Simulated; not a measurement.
**From PBE to G0W0: LaBi (honeycomb monolayer)**

Wanted: the fundamental gap of LaBi (honeycomb monolayer) with a many-body correction, and what it costs.

Method: PBE, then G0W0 on it, plane waves, PAW.

Most raw output is cut from this account.

## Step 1: Set-up

The cell holds 2 atoms: 1 La and 1 Bi. Cell: a = 5.650 Å, b = 5.650 Å, c = 28.000 Å, α = 90.0°, β = 90.0°, γ = 120.0°. Vacuum lies along c.

The start is a generated structure, not a measured one. Spin-orbit coupling is left out unless a step names it. The default PAW set here is soft_2. Its files were made with PBE. The Coulomb interaction is cut off across the vacuum.

## Step 2: Relaxing the structure

A relaxation at this level of theory: leftover forces would pass straight into the levels.

This step: DFT, PBE, plane waves, PAW.

input.yaml

```yaml
crystal:
  lattice:
    - [5.6504493963, 0.0, 0.0]
    - [-2.8252246982, 4.89343272, 0.0]
    - [0.0, 0.0, 28.0]
  atoms:
    - { symbol: La, position: [0.3333333333, 0.6666666667, 0.4928571429] }
    - { symbol: Bi, position: [0.6666666667, 0.3333333333, 0.5071428571] }
  periodic: [true, true, false]
kpoints:
  mp_grid: { grid: [6, 6, 1] }
hamiltonian:
  xc: pbe
scf:
  occupations: { method: fermi_dirac, width: 0.02 }
relax:
  f_tol: 0.01
  max_steps: 100
  cell: {}
output:
  write_density: true
  write_potential: true
  elf: true
  volumetric_format: npy
```

The run is started by

```bash
$ dft run input.yaml --threads 4 --pin off --max-ram 13824MiB --backend cpu --events-out ev --progress --plain --runs-dir out
```

Wall time 17 s (4 threads of Arm Neoverse V1, shared host); peak memory 0.91 GiB.

Relaxation path:

```
step  energy less that of the first step (eV)  largest force component (eV/Å)  volume (Å³)
   1                                   0.0000                          0.2967       774.20
   2                                  -0.1626                          0.0478       737.02
   3                                  -0.1743                          0.0296       731.37
   4                                  -0.1948                          0.0011       708.48
  5*                                  -0.1942                          0.0011       708.48
```

Relaxation steps marked * repeat the geometry before them on a plane-wave basis chosen anew for their cell, so energy and pressure can jump there.

The run keeps the 6 symmetry operations that it works with, so distortions that break them were not tested.

```
cell as run  before  after  change
      a (Å)   5.650  5.405  -4.3 %
      b (Å)   5.650  5.405  -4.3 %
```

The atoms that moved most (Å, along periodic axes as changes of fractional coordinates times the final cell, across vacuum about the mean position):

| atom | dx | dy | dz | length |
| --- | --- | --- | --- | --- |
| La1 | 0.000 | 0.000 | 0.190 | 0.190 |
| Bi2 | 0.000 | 0.000 | -0.190 | 0.190 |

The relaxed structure:

```xyz
2
Lattice="5.4053 0.0000 0.0000 -2.7026 4.6811 0.0000 0.0000 0.0000 28.0000" Properties=species:S:1:pos:R:3
La    0.0000    3.1207   13.9902
Bi    2.7026    1.5604   14.0098
```

## Step 3: Bands along the symmetry lines

The cheap functional maps the bands first; the places of the edges decide which points the dearer methods must see.

The cell differs from the one that the last finished run ended in (c 28.000 → 23.200 Å).

input.yaml

```yaml
crystal:
  lattice:
    - [5.4052815204, 0.0, 0.0]
    - [-2.7026407602, 4.6811111113, 0.0]
    - [0.0, 0.0, 23.2]
  atoms:
    - { symbol: La, position: [0.3333333333, 0.6666666667, 0.4995783289] }
    - { symbol: Bi, position: [0.6666666667, 0.3333333333, 0.5004216711] }
  periodic: [true, true, false]
kpoints:
  mp_grid: { grid: [3, 3, 1] }
  band_path:
    path:
      - [0, 0, 0]
      - [0.5, 0, 0]
      - [0.3333333333333, 0.3333333333333, 0]
      - [0, 0, 0]
    npoints: 10
hamiltonian:
  xc: pbe
scf:
  occupations: { method: fermi_dirac, width: 0.02 }
  n_extra_bands: 4
output:
  eigenvalues: true
  forces: true
  stress: true
  write_density: true
  write_potential: true
  elf: true
  volumetric_format: npy
```

Wall time 5.2 s (4 threads); peak memory 0.75 GiB; 18 s of CPU time.

This step gave:

| Property | Result |
| --- | --- |
| filled bands | 13 |
| gap | 1.267 eV |
| valence top at | k = (0.433, 0.133, 0.000) |
| conduction bottom at | Γ |
| least direct gap | 1.411 eV |
| cell height | 23.2 Å |
| thickness between outer atoms | 0.01957 Å |
| ionisation potential (top face) | 4.034 eV |
| electron affinity (top face) | 2.767 eV |

The gap is indirect, with the least direct gap 0.14 eV higher.

Electronic bands along the path, in eV, zero at the top of the highest nominally filled band:

| point | band 10 | band 11 | band 12 | band 13 | band 14 | band 15 | band 16 | band 17 |
| --- | --- | --- | --- | --- | --- | --- | --- | --- |
| Γ | -9.18 | -0.97 | -0.97 | -0.14 | 1.27 | 1.70 | 1.70 | 1.70 |
| halfway | -9.00 | -1.16 | -0.56 | -0.31 | 1.54 | 1.66 | 1.68 | 1.70 |
| M | -8.82 | -1.16 | -0.44 | 0.00 | 1.65 | 1.68 | 1.70 | 1.71 |
| halfway | -8.79 | -1.09 | -0.44 | 0.00 | 1.64 | 1.65 | 1.68 | 1.68 |
| K | -8.77 | -1.00 | -0.44 | -0.02 | 1.57 | 1.58 | 1.66 | 1.68 |
| halfway | -8.95 | -1.17 | -0.45 | -0.34 | 1.59 | 1.66 | 1.68 | 1.70 |
| Γ | -9.18 | -0.97 | -0.97 | -0.14 | 1.27 | 1.70 | 1.70 | 1.70 |

ELF in the ca plane at fractional y = 0.333, with atoms of Bi within 0.2 Å of it. It is the smooth field of the valence electrons, not physical close to the nuclei.

Ten even steps from '0' (0.00) to '9' (0.63), each cell a mean:
```
00000000000001246889988899986421000000000000
00000000000002357999877789997532000000000000
00000000000012457898765678987542100000000000
00000000000012457887631267887542100000000000
00000000000012457886522156887542100000000000
00000000000012457887632367887542100000000000
00000000000012457998766678997542100000000000
00000000000001357999987899997531000000000000
00000000000001235788888888876421000000000000
00000000000000012333333333332100000000000000
00000000000000000000111110000000000000000000
00000000000000000000011100000000000000000000
00000000000000000000111111000000000000000000
00000000000000012344444444443100000000000000
```
Columns run along c (16.0 Å, from fractional 0.16 to 0.84 of the cell), rows up along a (5.4 Å). Atoms in or near the plane, at fractional coordinates: Bi at (0.50, 0.67).

Valence density in the ca plane at fractional y = 0.333, with atoms of Bi within 0.2 Å of it. It is the smooth field of the valence electrons, not physical close to the nuclei.

Ten steps, logarithmic in the rise over the least value, from '0' (0.0 e/Å³) to '9' (7.5 e/Å³), each cell a mean:
```
00000000000000000001222221000000000000000000
00000000000000000012344432100000000000000000
00000000000000000013467653110000000000000000
00000000000000000123689874210000000000000000
00000000000000000124799974210000000000000000
00000000000000000123689863210000000000000000
00000000000000000012466643100000000000000000
00000000000000000012334332100000000000000000
00000000000000000001222221000000000000000000
00000000000000000000111110000000000000000000
00000000000000000000111110000000000000000000
00000000000000000000111110000000000000000000
00000000000000000000111110000000000000000000
00000000000000000001111111000000000000000000
```
Columns run along c (16.0 Å, from fractional 0.16 to 0.84 of the cell), rows up along a (5.4 Å). Atoms in or near the plane, at fractional coordinates: Bi at (0.50, 0.67).

## Step 4: G0W0 on the 3×3×1 mesh

Now the one-shot GW correction: screening in the RPA, then the self-energy of the levels asked for.

This step: G0W0 on PBE, plane waves, PAW.

input.yaml, the sections that differ from step 3:

```yaml
kpoints:
  mp_grid: { grid: [3, 3, 1] }
scf:
  occupations: { method: fixed }
  convergence: { dr2_threshold: 1.0e-10 }
gw:
  n_empty_bands: 780
  ecut_chi: 70.0
  qp_bands: [v2, c2]
  qp_kpoints: band_edges
  screening: { model: contour_deformation }
# crystal, hamiltonian: as in step 3
# output: removed
```

It took 5 min on 4 threads; peak memory 8.5 GiB; 19 min of CPU time.

Numbers from this step:

| Item | Value |
| --- | --- |
| bands summed | 793 |
| plane waves in the screening matrix | 799 |
| q-points in the mesh | 9 |
| G0W0 gap on the mesh | 2.703 eV |
| k of the valence top | 0.3333, 0.3333, 0 |
| k of the conduction bottom | 0, 0, 0 |
| starting gap on the mesh | 1.284 eV |
| Z at the valence top | 0.7085 |
| Z at the conduction bottom | 0.6966 |
| least direct G0W0 gap on the computed points | 2.853 eV |

The gap on the mesh goes from 1.28 eV to 2.70 eV, a correction of +1.42 eV. Between the two edge states, bare exchange in place of the xc potential would open the gap by 6.33 eV, and correlation takes back 4.91 eV.

Limits: finite bands, cutoff and mesh; f levels unsure; coarse mesh for a sheet; no spin-orbit coupling. v1 is the top filled band, c1 the lowest empty one. Levels before and after the correction, in eV, zero at the valence-band top of each column:

```
           conduction bottom  valence top
Kohn-Sham               1.28         0.00
     G0W0               2.70         0.00
```

```
                        level  occupation  energy (eV)
Kohn-Sham                Γ v2           2       -0.951
Kohn-Sham                Γ v1           2       -0.128
Kohn-Sham                Γ c1           0        1.284
Kohn-Sham                Γ c2           0        1.713
Kohn-Sham  (0.333 0.333 0) v2           2       -0.422
Kohn-Sham  (0.333 0.333 0) v1           2        0.000
Kohn-Sham  (0.333 0.333 0) c1           0        1.583
Kohn-Sham  (0.333 0.333 0) c2           0        1.602
     G0W0                Γ v2           2       -0.918
     G0W0                Γ v1           2       -0.150
     G0W0                Γ c1           0        2.703
     G0W0                Γ c2           0        4.164
     G0W0  (0.333 0.333 0) v2           2       -0.443
     G0W0  (0.333 0.333 0) v1           2        0.000
     G0W0  (0.333 0.333 0) c1           0        2.978
     G0W0  (0.333 0.333 0) c2           0        3.043
```

How the two edges are built up, in eV (the quasiparticle level is the starting level plus Σx plus Σc less Vxc):

```
 run               edge  start      Σx     Σc     Vxc     Z     QP
G0W0        valence top  -4.02  -13.57   0.88  -12.02  0.71  -4.69
G0W0  conduction bottom  -2.74   -5.38  -4.03  -10.16  0.70  -1.99
```

The mesh misses an edge: the PBE gap is 1.28 eV on it and 1.27 eV over path and its own mesh together. Taking the shift of +1.42 eV as rigid gives 2.69 eV for the zone.

## Step 5: What spin-orbit coupling does to the gap

The many-body steps leave out spin-orbit coupling, so its effect is taken from a two-component run, with twice the bands.

This step: DFT, PBE with spin-orbit coupling, plane waves, PAW.

input.yaml, the sections that differ from step 4:

```yaml
kpoints:
  mp_grid: { grid: [6, 6, 1] }
  band_path:
    path:
      - [0, 0, 0]
      - [0.5, 0, 0]
      - [0.3333333333333, 0.3333333333333, 0]
      - [0, 0, 0]
    npoints: 10
scf:
  occupations: { method: fermi_dirac, width: 0.02 }
  n_extra_bands: 8
magnetization:
  noncollinear: true
  spin_orbit: true
output:
  eigenvalues: true
  forces: true
  stress: true
# crystal, hamiltonian: as in step 4
# gw: removed
```

Run time: 40 s. Hardware: 4 threads; peak memory 2.2 GiB.

Numbers from this step:

* filled bands: 26
* gap: 1.007 eV
* valence top at: K
* conduction bottom at: Γ
* least direct gap: 1.256 eV
* cell height: 23.2 Å
* thickness between outer atoms: 0.01957 Å
* ionisation potential (top face): 3.762 eV
* electron affinity (top face): 2.755 eV

The gap stands −0.26 eV against PBE, and the valence top moves to (0.333, 0.333, 0.000).

With spin-orbit coupling the PBE gap goes from 1.267 eV to 1.007 eV, a change of −0.260 eV, read at the same corners and edge points and on the mesh. Added to the G0W0 gap, 2.685 eV (2.703 eV on the mesh, less 0.017 eV for edges off it), it gives 2.426 eV.

## Step 6: Outcome

| Item | Value |
| --- | --- |
| PBE gap | 1.27 eV, indirect |
| G0W0 gap on the mesh | 2.70 eV, from k = (0.333, 0.333, 0.000) to k = Γ |
| G0W0 gap over the zone (rigid shift) | 2.69 eV |
| with the spin-orbit change | 2.43 eV |
| GW settings | 3×3×1 mesh, 780 empty bands, screening to 70 eV |
| known limits | not at the basis limit; f levels unsure; coarse mesh for a sheet |

In words: G0W0 changes the gap by +1.42 eV, from 1.28 eV to 2.70 eV on the mesh: the valence edge shifts by −0.67 eV and the conduction edge by +0.75 eV on the run's own scale; in a sheet such absolute shifts are far from their band limit. Z is 0.71 and 0.70 at the edges. The GW step took 5 min, about 58 times the 5.2 s of the PBE step. The run is at finite bands, cutoff and mesh; with a second rung (793 bands and 70 eV gave 2.70 eV, 1447 bands and 105 eV 2.75 eV), a line in one over the bands estimates the limit at 2.81 eV on this mesh. The coupling also moves a band edge to another k point, so its change of the gap does not carry over to G0W0 exactly. Empty 4f levels lie among the conduction bands. Their place in the start is unsure; it enters the screening, and the edge itself where they lie low. The mesh in the plane is coarse for a sheet; gap and any exciton binding can still move on denser ones.

[Paths, hosts, dates, memory and timing lines, banners, echoed tables and standing remarks are left out of the program output.]

[Logs are printed without paths, hosts, clocks, repeated set-up lines and the standing remarks that a program may print on its own settings, such as how far it seeks lower states.]

[Runs of the session that timed out or met a known fault of the program may be left out.]

[Cells called generated may have been cut or substituted from an entry of the Crystallography Open Database or the Materials Project.]

[Hosts, paths, dates, database ids (printed as entryN), source tags and the programs' standing remarks are cut or masked in the printed files.]
